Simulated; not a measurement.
**Random start for liquid CaI2 at 1170 K (129 atoms) in motion**

Aim: follow random start for liquid CaI2 at 1170 K (129 atoms) for a short time with forces from DFT, then look at structure and electrons in the last frame.

Method: Kohn-Sham DFT, PBE+D3(BJ), PAW (set soft_2, large core), plane waves.

## Step 1: Set-up

The cell holds 129 atoms: 43 Ca and 86 I. Its edges and angles: a = 18.426 Å, b = 18.426 Å, c = 18.426 Å, α = 90.0°, β = 90.0°, γ = 90.0°. 129 atoms (43 Ca, 86 I) packed at random in a cube at 3.35 g/cm³ and pushed apart as soft spheres, cations and anions kept from their own kind; a start for melting by ab initio MD, not an equilibrated structure. The density is the measured one of the melt at 1170 K (3.3543 g/cm³).

Limits known from the start: Sampling is at Γ alone, for a cell whose shortest periodic width is 18 Å. The levels lack spin–orbit coupling, which is large for the heavy elements here.

## Step 2: Single point at the start

The forces at the start show how far the geometry lies from a minimum of this functional.

Contents of input.yaml:

```yaml
crystal:
  lattice:
    - [18.426, 0.0, 0.0]
    - [0.0, 18.426, 0.0]
    - [0.0, 0.0, 18.426]
  atoms:
    - { symbol: Ca, position: [0.05474, 0.02055, 0.30809] }
    - { symbol: Ca, position: [0.59299, 0.8898, 0.28293] }
    - { symbol: Ca, position: [0.71522, 0.21614, 0.91393] }
    - { symbol: Ca, position: [0.54298, 0.09251, 0.97886] }
    - { symbol: Ca, position: [0.2841, 0.11674, 0.91663] }
    - { symbol: Ca, position: [0.77654, 0.68498, 0.88811] }
    - { symbol: Ca, position: [0.64673, 0.09145, 0.64175] }
    - { symbol: Ca, position: [0.89157, 0.98219, 0.57836] }
    - { symbol: Ca, position: [0.29288, 0.18688, 0.46194] }
    - { symbol: Ca, position: [0.70749, 0.21895, 0.39234] }
    - { symbol: Ca, position: [0.7722, 0.42037, 0.84934] }
    - { symbol: Ca, position: [0.40949, 0.35692, 0.77853] }
    - { symbol: Ca, position: [0.8436, 0.39377, 0.39797] }
    - { symbol: Ca, position: [0.15859, 0.33376, 0.56556] }
    - { symbol: Ca, position: [0.22641, 0.76016, 0.68041] }
    - { symbol: Ca, position: [0.84781, 0.65189, 0.28546] }
    - { symbol: Ca, position: [0.78321, 0.92285, 0.8826] }
    - { symbol: Ca, position: [0.40584, 0.60677, 0.49093] }
    - { symbol: Ca, position: [0.01986, 0.52833, 0.89197] }
    - { symbol: Ca, position: [0.12021, 0.35483, 0.2959] }
    - { symbol: Ca, position: [0.92696, 0.38765, 0.60326] }
    - { symbol: Ca, position: [0.33785, 0.8589, 0.16093] }
    - { symbol: Ca, position: [0.9522, 0.26308, 0.04972] }
    - { symbol: Ca, position: [0.2321, 0.69308, 0.02967] }
    - { symbol: Ca, position: [0.54007, 0.89131, 0.55676] }
    - { symbol: Ca, position: [0.00668, 0.56848, 0.44917] }
    - { symbol: Ca, position: [0.0933, 0.66841, 0.27139] }
    - { symbol: Ca, position: [0.69408, 0.0038, 0.44381] }
    - { symbol: Ca, position: [0.00894, 0.78966, 0.50922] }
    - { symbol: Ca, position: [0.57446, 0.38311, 0.97106] }
    - { symbol: Ca, position: [0.74476, 0.469, 0.2144] }
    - { symbol: Ca, position: [0.44072, 0.20505, 0.29137] }
    [... 91 atom lines left out ...]
    - { symbol: I, position: [0.75005, 0.89494, 0.55815] }
    - { symbol: I, position: [0.34319, 0.89468, 0.53953] }
    - { symbol: I, position: [0.89279, 0.7765, 0.686] }
    - { symbol: I, position: [0.67675, 0.00329, 0.06518] }
    - { symbol: I, position: [0.57815, 0.67502, 0.75969] }
    - { symbol: I, position: [0.26228, 0.96059, 0.73489] }
kpoints:
  mp_grid: { grid: [1, 1, 1] }
hamiltonian:
  xc: pbe
  pseudopotentials: { kind: paw, core: large }
  dispersion: d3bj
scf:
  occupations: { method: fermi_dirac, width: 0.152 }
output:
  forces: true
```

Launch:

```sh
dft run input.yaml --threads 32 --pin off --max-ram 143360MiB --backend cuda --events-out ev --progress --plain --runs-dir out
```

Numbers of over 12 decimals in the logs are rounded to 6 here.

The log of the run:

```text
band count auto-derived: 671 (N_el = 1032.0; filled up to band 516; 645 by the electrons, moments and atoms)
Engine: dft, aarch64-unknown-linux-gnu
Pseudopotentials: kind: paw
Pseudopotential: Ca, paw, valence charge 10, recommended cutoff 420 eV (normal), Ca.paw
Pseudopotential: I, paw, valence charge 7, recommended cutoff 420 eV (normal), I.paw#standard-large-core
Functional definition: PBE
  parameter kappa = 0.804
  parameter beta = 0.066725
  exchange = pbe_x(kappa = kappa, mu = beta*pi^2/3)
  correlation = pbe_c(beta = beta)
device memory: the entry about to start is reckoned to put 12.8 GiB on a device that reports 182.5 GiB free
GPU FFT provider: cuFFT
GPU libraries: cuBLAS 13.8.1, cuFFT 12.4.0, cuSOLVER 12.3.2
GPU matrix products: emulated (plane waves: as basis.precision tells), large ones in fixed point in workspaces of 1.00 GiB
Crystal: 129 atoms, lattice volume = 6255.949 Å³
Basis set: ecut = 420 eV, 122321 PW (Γ), exchange–correlation on 250×250×250 points (8 copies of the dense FFT grid, shifted against one another)
Bands: 671, of which v1, the nominal top of the filled ones, is band 516 counted from 1 (515 counted from 0)
Symmetry: 1 space group operations
Space group: P1 (ITA 1), of the structure as read, at distance tolerance 1.8e-4 Å
k-points: 1
Non-local potential: Ca, projectors of the file, l = 0: 3, l = 1: 2, l = 2: 2
Non-local potential: I, projectors of the file, l = 0: 2, l = 1: 2, l = 2: 2, l = 3: 1
PAW form: soft (Blöchl's): semilocal exchange-correlation on the pseudo side does not see the compensation charge
PAW one-centre angular grid: Ca, 110 points (default); XC on 64 Gauss nodes
PAW one-centre angular grid: I, 194 points (default); XC on 64 Gauss nodes
Initial density: superposition of atomic densities (chi_scale 0.1, normalization cell, long waves 23 % of neutral atoms (reshape's long-wave potential 1.23 eV rms, cloud 3.15 Å wide))
Initial wavefunctions: pseudopotential atomic-orbital guess
GPU buffer pool allocated for 1953125 grid points (all kernels)
GPU transforms: local potential and band sums: pruned to the plane-wave sphere, on 125×125×125
Functional: x = pbe(κ = 0.804, μ = 0.219515), c = pbe(β = 0.066725)
SCF iter   1: F=—  HF=-522936.468502 eV  |F-HF|=—  |Δ(HF+E_count)|=         —  Δρ=1.32e-1  dr2=9.32e3  ethr=3.10e-3  ⟨swp⟩=14.0  Hψ=5050  notcnv=0
preconditioner: auto → LDOS  [metal: Δε(μ)=0.024 eV  Ē_g=4.393 eV  σ=0.152 eV  W_gap=0.04  n_scr=894 (ndim 8)  ℏωp=12.1 eV  f_vac=0.020  D(μ)=186.45/eV (n_scr^D=1356)  β→1.0]
SCF iter   2: F=—  HF=-522808.098103 eV  |F-HF|=—  |Δ(HF+E_count)|=    1.28e2  Δρ=4.54e-2  dr2=3.57e2  ethr=3.10e-3  ⟨swp⟩=20.0  Hψ=6833  notcnv=0  defer=1
SCF iter   3: F=—  HF=-522783.892860 eV  |F-HF|=—  |Δ(HF+E_count)|=    2.42e1  Δρ=2.74e-2  dr2=2.96e2  ethr=3.10e-3  ⟨swp⟩=11.0  Hψ=3640  notcnv=0  defer=53
SCF iter   4: F=—  HF=-522770.674463 eV  |F-HF|=—  |Δ(HF+E_count)|=    1.32e1  Δρ=1.89e-2  dr2=2.23e2  ethr=3.10e-3  ⟨swp⟩=20.0  Hψ=4900  notcnv=0  defer=9
SCF iter   5: F=—  HF=-522751.465993 eV  |F-HF|=—  |Δ(HF+E_count)|=    1.92e1  Δρ=1.55e-2  dr2=1.58e2  ethr=3.10e-3  ⟨swp⟩=7.0  Hψ=1456  notcnv=0  defer=24
SCF iter   6: F=—  HF=-522733.436936 eV  |F-HF|=—  |Δ(HF+E_count)|=    1.80e1  Δρ=1.26e-2  dr2=1.02e2  ethr=3.10e-3  ⟨swp⟩=10.0  Hψ=2218  notcnv=0  defer=19
SCF iter   7: F=—  HF=-522715.728885 eV  |F-HF|=—  |Δ(HF+E_count)|=    1.77e1  Δρ=9.57e-3  dr2=3.01e1  ethr=3.10e-3  ⟨swp⟩=10.0  Hψ=3711  notcnv=0  defer=25
SCF iter   8: F=—  HF=-522713.906499 eV  |F-HF|=—  |Δ(HF+E_count)|=    1.82e0  Δρ=6.63e-3  dr2=2.46e1  ethr=2.92e-3  ⟨swp⟩=7.0  Hψ=1090  notcnv=0  defer=9
SCF iter   9: F=—  HF=-522710.753286 eV  |F-HF|=—  |Δ(HF+E_count)|=    3.15e0  Δρ=3.88e-3  dr2=5.19e0  ethr=2.39e-3  ⟨swp⟩=12.0  Hψ=3616  notcnv=0  defer=17
SCF iter  10: F=—  HF=-522710.342919 eV  |F-HF|=—  |Δ(HF+E_count)|=   4.10e-1  Δρ=2.57e-3  dr2=3.91e0  ethr=5.03e-4  ⟨swp⟩=10.0  Hψ=2742  notcnv=0  defer=16
[...]
SCF iter  13: F=—  HF=-522709.980507 eV  |F-HF|=—  |Δ(HF+E_count)|=   4.41e-2  Δρ=3.52e-4  dr2=5.36e-2  ethr=7.73e-5  ⟨swp⟩=5.0  Hψ=934  notcnv=0  defer=8
SCF iter  14: F=—  HF=-522709.979701 eV  |F-HF|=—  |Δ(HF+E_count)|=   8.06e-4  Δρ=1.78e-4  dr2=1.15e-2  ethr=5.19e-6  ⟨swp⟩=4.0  Hψ=1307  notcnv=0  defer=1
SCF iter  15: F=—  HF=-522709.979481 eV  |F-HF|=—  |Δ(HF+E_count)|=   2.20e-4  Δρ=8.82e-5  dr2=2.12e-3  ethr=1.12e-6  ⟨swp⟩=2.0  Hψ=905  notcnv=0
SCF iter  16: F=—  HF=-522709.979517 eV  |F-HF|=—  |Δ(HF+E_count)|=   3.53e-5  Δρ=5.34e-5  dr2=7.45e-4  ethr=2.06e-7  ⟨swp⟩=3.0  Hψ=1078  notcnv=0
SCF iter  17: F=—  HF=-522709.968370 eV  |F-HF|=—  |Δ(HF+E_count)|=   1.11e-2  Δρ=2.74e-5  dr2=1.83e-4  ethr=7.22e-8  ⟨swp⟩=2.0  Hψ=1262  notcnv=0
SCF iter  18: F=—  HF=-522709.968378 eV  |F-HF|=—  |Δ(HF+E_count)|=   8.46e-6  Δρ=1.38e-5  dr2=3.82e-5  ethr=1.78e-8  ⟨swp⟩=2.0  Hψ=1076  notcnv=0
SCF iter  19: F=—  HF=-522709.968383 eV  |F-HF|=—  |Δ(HF+E_count)|=   4.79e-6  Δρ=8.09e-6  dr2=1.52e-5  ethr=3.70e-9  ⟨swp⟩=3.0  Hψ=1136  notcnv=0
SCF iter  20: F=—  HF=-522709.968385 eV  |F-HF|=—  |Δ(HF+E_count)|=   1.41e-6  Δρ=4.00e-6  dr2=4.06e-6  ethr=1.47e-9  ⟨swp⟩=3.0  Hψ=1126  notcnv=0
SCF iter  21: F=—  HF=-522709.968385 eV  |F-HF|=—  |Δ(HF+E_count)|=   5.33e-8  Δρ=2.00e-6  dr2=1.03e-6  ethr=3.94e-10  ⟨swp⟩=3.0  Hψ=1205  notcnv=0
SCF iter  22: F=-522709.968384 eV  HF=-522709.968385 eV  |F-HF|=1.66e-7  |Δ(HF+E_count)|=   1.86e-9  Δρ=1.13e-6  dr2=3.14e-7  ethr=9.69e-11  ⟨swp⟩=4.0  Hψ=1917  notcnv=0
SCF 1 converged in 22 iterations: F = -522709.968384 eV  dr2 = 3.14e-7
  greatest PAW one-centre occupation: 0.995 electrons in one spin orbital (limit 2), on the Ca atom at site 36 (counted from 0), in its partial waves of l = 0
SCF converged after 22 iterations
Free energy (F): -522709.968384 eV
Harris-Foulkes:  -522709.968385 eV  (|F-HF|=1.66e-7)
Internal energy: -522706.193267 eV  (E = F + TS)
E sigma→0 (E₀):  -522708.080825 eV
Entropy (-TS):   -3.775118 eV (-29.264 meV/atom)
Fermi energy:    2.833189 eV
--- Per-component energies (eV) ---
  E_band       = -9938.622509
  E_kinetic    = 19566.394069
  E_local      = -60062.378493  (includes V_loc(G=0)·N_el)
  E_nonlocal   = 9908.440423
  E_hartree    = 19777.723796
  E_xc         = -42839.506310
  E_vxc        = -16487.497050  (∫ρ·V_xc dr)
  E_paw        = -424724.632026  (= ΣΔE_a)
  E_vpaw       = -2419.040157  (= ΣTr[D̂ρ^β])
  E_aug_tail   = 0.003408  (compensation charges beyond the density's cutoff)
  E_ewald      = -44301.747295
  E_disp       = -30.490839  (pairwise vdW)
  E_smearing   = -3.775118  (= −TS)
  E_closure    = -0.000000  (closes the sum)
  Σ components = -522709.968384   (vs F -522709.968384, Δ=0.00e0)
--- Forces (eV/Å), atoms counted from 1 ---
[... 129 lines of forces left out ...]
  max |Σ_I F_I| component: 1.12e-4 eV/Å
```

It took 4.4 s on 1 × NVIDIA GB200 with 32 threads of Arm Neoverse V2, shared host; peak memory 1.8 GiB; 9.1 s of CPU time.

That memory is the host's; the program planned up to 12.8 GiB on the GPU. Forces of this run were stored rounded, and per-atom blocks of the log weren't kept.

The program notes that potentials were chosen by core size.

Read from the output:

```
free energy            : -522709.9684 eV
free energy per atom   : -4052.0153 eV/atom
SCF cycles             : 22
r.m.s. force component : 0.4701 eV/Å
longest force          : 1.535 eV/Å
Fermi energy           : 2.833 eV
```

The r.m.s. force component of 0.47 eV/Å sets the starting point.

Length of the force by element:

```tsv
element	coordination	atoms	mean length of the force (eV/Å)	spread	least	most
Ca	all	43	0.939	0.332	0.168	1.54
I	all	86	0.639	0.301	0.132	1.27
```

## Step 3: Melting at 1760 K

The random start is held at a high temperature, to make it forget its packing.

input.yaml, as its differences from that of step 2:

```diff
@@ -17 +17,8 @@
   forces: true
+md:
+  timestep: 3
+  n_steps: 210
+  ensemble: nvt_langevin
+  temperature: 1760
+  initial_velocities: maxwell_boltzmann
+  seed: 765
```

The log of the run:

```text
Warning: md: disabling space-group detection — thermal motion breaks the input geometry's symmetry, so no spatial operation reduces the k-mesh or symmetrises the density; time reversal is kept, so that k and −k are solved as one point where they differ and the mesh holds both, and exact exchange and, on two spinor components, a DFT+U term hold to it where the run has them: [...]
[...]
Crystal: 129 atoms, lattice volume = 6255.949 Å³
Basis set: ecut = 420 eV, 122321 PW (Γ), exchange–correlation on 250×250×250 points (8 copies of the dense FFT grid, shifted against one another)
Bands: 671, of which v1, the nominal top of the filled ones, is band 516 counted from 1 (515 counted from 0)
Symmetry: 1 space group operations
k-points: 1
[...]
SCF iter   1: F=—  HF=-522936.468608 eV  |F-HF|=—  |Δ(HF+E_count)|=         —  Δρ=1.32e-1  dr2=9.32e3  ethr=3.10e-3  ⟨swp⟩=14.0  Hψ=5050  notcnv=0
[...]
SCF iter   2: F=—  HF=-522808.099118 eV  |F-HF|=—  |Δ(HF+E_count)|=    1.28e2  Δρ=4.54e-2  dr2=3.57e2  ethr=3.10e-3  ⟨swp⟩=20.0  Hψ=6833  notcnv=0  defer=1
[...]
SCF iter  24: F=-522709.968384 eV  HF=-522709.968384 eV  |F-HF|=2.74e-8  |Δ(HF+E_count)|=   4.48e-9  Δρ=3.47e-7  dr2=4.15e-8  ethr=9.69e-12  ⟨swp⟩=4.0  Hψ=1914  notcnv=0
SCF 1 converged in 24 iterations: F = -522709.968384 eV  dr2 = 4.15e-8
[...]
md step     0: t =     0.00 fs  T =  1746.4 K  F+E_penalty+E_count = -522709.96838446 eV  E_kin = 29.119693 eV  (24 SCF iters)
[... from here on, the SCF cycles and remarks between the steps are left out ...]
md step     9: t =    27.00 fs  T =  1759.5 K  F+E_penalty+E_count = -522709.65161105 eV  E_kin = 29.339156 eV  (9 SCF iters)
md step    21: t =    63.00 fs  T =  1734.5 K  F+E_penalty+E_count = -522710.69349948 eV  E_kin = 28.922371 eV  (9 SCF iters)
md step    33: t =    99.00 fs  T =  2071.2 K  F+E_penalty+E_count = -522714.58013327 eV  E_kin = 34.537030 eV  (9 SCF iters)
md step    45: t =   135.00 fs  T =  2077.7 K  F+E_penalty+E_count = -522717.07432044 eV  E_kin = 34.644318 eV  (9 SCF iters)
md step    57: t =   171.00 fs  T =  2118.7 K  F+E_penalty+E_count = -522717.54739081 eV  E_kin = 35.327994 eV  (10 SCF iters)
md step    69: t =   207.00 fs  T =  2118.7 K  F+E_penalty+E_count = -522720.40664091 eV  E_kin = 35.328185 eV  (10 SCF iters)
md step    81: t =   243.00 fs  T =  1887.5 K  F+E_penalty+E_count = -522719.11632547 eV  E_kin = 31.473014 eV  (9 SCF iters)
md step    93: t =   279.00 fs  T =  2017.0 K  F+E_penalty+E_count = -522722.71534316 eV  E_kin = 33.633093 eV  (9 SCF iters)
md step   105: t =   315.00 fs  T =  1760.0 K  F+E_penalty+E_count = -522722.08474545 eV  E_kin = 29.347655 eV  (9 SCF iters)
md step   117: t =   351.00 fs  T =  2007.6 K  F+E_penalty+E_count = -522726.90676847 eV  E_kin = 33.476269 eV  (9 SCF iters)
md step   129: t =   387.00 fs  T =  1924.6 K  F+E_penalty+E_count = -522727.95442227 eV  E_kin = 32.091064 eV  (9 SCF iters)
md step   141: t =   423.00 fs  T =  2000.4 K  F+E_penalty+E_count = -522729.38838501 eV  E_kin = 33.355297 eV  (10 SCF iters)
md step   147: t =   441.00 fs  T =  1990.3 K  F+E_penalty+E_count = -522729.79628123 eV  E_kin = 33.187360 eV  (9 SCF iters)
md step   150: t =   450.00 fs  T =  2063.4 K  F+E_penalty+E_count = -522730.95858293 eV  E_kin = 34.406029 eV  (12 SCF iters)
md step   153: t =   459.00 fs  T =  1998.6 K  F+E_penalty+E_count = -522731.71131792 eV  E_kin = 33.326569 eV  (9 SCF iters)
md step   156: t =   468.00 fs  T =  1948.8 K  F+E_penalty+E_count = -522731.59783578 eV  E_kin = 32.495748 eV  (9 SCF iters)
md step   159: t =   477.00 fs  T =  1820.3 K  F+E_penalty+E_count = -522731.19032399 eV  E_kin = 30.352818 eV  (9 SCF iters)
md step   162: t =   486.00 fs  T =  1821.7 K  F+E_penalty+E_count = -522731.28896057 eV  E_kin = 30.376238 eV  (9 SCF iters)
md step   165: t =   495.00 fs  T =  1739.9 K  F+E_penalty+E_count = -522731.51591724 eV  E_kin = 29.012592 eV  (10 SCF iters)
md step   168: t =   504.00 fs  T =  1588.7 K  F+E_penalty+E_count = -522731.26483813 eV  E_kin = 26.491550 eV  (9 SCF iters)
md step   171: t =   513.00 fs  T =  1598.6 K  F+E_penalty+E_count = -522730.85030087 eV  E_kin = 26.656035 eV  (9 SCF iters)
md step   174: t =   522.00 fs  T =  1574.9 K  F+E_penalty+E_count = -522730.97790284 eV  E_kin = 26.259916 eV  (9 SCF iters)
md step   177: t =   531.00 fs  T =  1631.9 K  F+E_penalty+E_count = -522731.50960896 eV  E_kin = 27.211055 eV  (9 SCF iters)
[...]
md step   192: t =   576.00 fs  T =  1700.6 K  F+E_penalty+E_count = -522734.25704585 eV  E_kin = 28.357511 eV  (9 SCF iters)
md step   195: t =   585.00 fs  T =  1718.5 K  F+E_penalty+E_count = -522734.03029129 eV  E_kin = 28.655905 eV  (9 SCF iters)
md step   198: t =   594.00 fs  T =  1617.3 K  F+E_penalty+E_count = -522733.47807932 eV  E_kin = 26.967423 eV  (8 SCF iters)
md step   201: t =   603.00 fs  T =  1678.9 K  F+E_penalty+E_count = -522733.28161273 eV  E_kin = 27.994513 eV  (9 SCF iters)
md step   204: t =   612.00 fs  T =  1757.1 K  F+E_penalty+E_count = -522733.58369633 eV  E_kin = 29.299243 eV  (9 SCF iters)
md step   207: t =   621.00 fs  T =  1919.0 K  F+E_penalty+E_count = -522733.66430801 eV  E_kin = 31.997713 eV  (9 SCF iters)
md step   209: t =   627.00 fs  T =  1876.4 K  F+E_penalty+E_count = -522733.62436688 eV  E_kin = 31.288598 eV  (9 SCF iters)
md step   210: t =   630.00 fs  T =  1898.3 K  F+E_penalty+E_count = -522733.65435398 eV  E_kin = 31.653587 eV  (13 SCF iters)
SCF converged after 13 iterations
Free energy (F): -522733.654354 eV
[...]
Internal energy: -522733.018729 eV  (E = F + TS)
E sigma→0 (E₀):  -522733.336541 eV
Entropy (-TS):   -0.635625 eV (-4.927 meV/atom)
Fermi energy:    3.061945 eV
[...]
--- Forces (eV/Å), atoms counted from 1 ---
[... 129 lines of forces left out ...]
  max |Σ_I F_I| component: 1.38e-4 eV/Å
--- MD trajectory: 210 steps, t = 0.0 → 630.0 fs ---
  final state: T = 1898.3 K   F+E_penalty+E_count = -522733.65435398 eV   E_kin = 31.653587 eV
```

The job ended after 4.6 min (1 × NVIDIA GB200 with 32 threads; peak memory 1.8 GiB).

That memory is the host's.

The program notes that it switched symmetry off.

Rows from the run:

```tsv
time (fs)	T (K)	potential (meV/atom)
0.0	1746	0.0
45.0	1671	6.9
81.0	1993	-29.3
126.0	2099	-48.5
171.0	2119	-58.8
207.0	2119	-80.9
252.0	1861	-76.3
297.0	2032	-103.5
333.0	1992	-110.6
378.0	2055	-141.7
423.0	2000	-150.5
459.0	1999	-168.5
504.0	1589	-165.1
549.0	1665	-176.6
585.0	1719	-186.5
630.0	1898	-183.6
```

Mean square displacement from the first frame to the last: Ca 4.6 Å², I 1.7 Å².

Mean square displacement against time lag:

```tsv
time lag (fs)	Ca (Å²)	I (Å²)
3	0.00110	3.2e-4
15	0.0265	0.00771
27	0.0809	0.0239
42	0.179	0.0544
54	0.272	0.0855
66	0.371	0.121
81	0.496	0.171
93	0.591	0.213
105	0.682	0.258
120	0.787	0.315
132	0.867	0.361
144	0.944	0.408
159	1.04	0.467
171	1.11	0.513
183	1.18	0.559
198	1.27	0.615
210	1.34	0.659
222	1.41	0.702
237	1.49	0.754
249	1.56	0.795
261	1.62	0.835
276	1.71	0.884
288	1.77	0.923
300	1.83	0.960
315	1.91	1.01
```

Over the second half of 630 fs the temperature averages 1836 K with swings of 154 K r.m.s. From first frame to last Ca has the largest mean square displacement, 4.6 Å² at the end; the farthest move is 3.63 Å. By the end of the lags followed (0.32 ps), the least mobile element has a mean square displacement of 1.0 Å², too little over such short lags to show that the memory of the start is lost. The run spans 0.63 ps, too short for its means to be equilibrium values.

[end of part 1 of 2]

[Logs are printed without paths, hosts, clocks, repeated set-up lines and the standing remarks that a program may print on its own settings, such as how far it seeks lower states.]

[Hosts, paths, dates, database ids (printed as entryN), source tags and the programs' standing remarks are cut or masked in the printed files.]
